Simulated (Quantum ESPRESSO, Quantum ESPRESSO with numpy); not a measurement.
# Calculated records

```json
{"subject": "Band extrema and thermoelectric coefficients of BN", "lattice_ang": [[0.0, 1.8037, 1.8037], [1.8037, 0.0, 1.8037], [1.8037, 1.8037, 0.0]], "atoms": [["B", 0.0, 0.0, 0.0], ["N", 0.25, 0.25, 0.25]], "method": "DFT PBEsol, scalar-relativistic, plane waves, GBRV ultrasoft pseudopotentials", "program": "Quantum ESPRESSO 7.5 and Quantum ESPRESSO with numpy post-processing", "settings_of_one_run": "cutoff 45 Ry, 10×10×10 k-mesh, fixed occupations, SCF threshold 1.00e-11 Ry", "cost": "6 runs, 13 s in all on 4 MPI ranks of Arm Neoverse V2, shared host (the runs of this entry)", "notes": "At 300 K and 1e18 cm⁻³ the holes give a Lorenz number of 2.38e-8 V²/K², against 1.86e-8 for one parabolic band: non-parabolic or further bands raise it, and so does an edge that the interpolation resolves poorly, so the value is rough. Semilocal functionals usually give gaps that are too small, and light masses that are too light along with them. Without spin–orbit coupling the valence top is threefold; the coupling would split off one band and change the heavy-hole masses.", "results": {"gap": "4.291 eV, indirect", "valence_band_maximum": "Γ", "conduction_band_minimum": "X", "electron_masses_m": "0.295, 0.295, 0.894", "electron_valleys": "3", "hole_masses_along_100_from_the_top_branch_down_m": "0.52, 0.52, 0.51", "hole_masses_along_111_from_the_top_branch_down_m": "1.24, 1.24, 0.238", "seebeck_coefficient_at_300_k_n_type_1e19_cm_minus3_x_y_z": "-282, -282, -282 µV/K", "seebeck_coefficient_at_300_k_p_type_1e19_cm_minus3_x_y_z": "387, 387, 387 µV/K"}}
```

[Launcher and loader lines and one remark on files are left out of these logs.]

[Logs are printed without paths, hosts, clocks, repeated set-up lines and the standing remarks that a program may print on its own settings, such as how far it seeks lower states.]

[Hosts, paths, dates, database ids (printed as entryN), source tags and the programs' standing remarks are cut or masked in the printed files.]
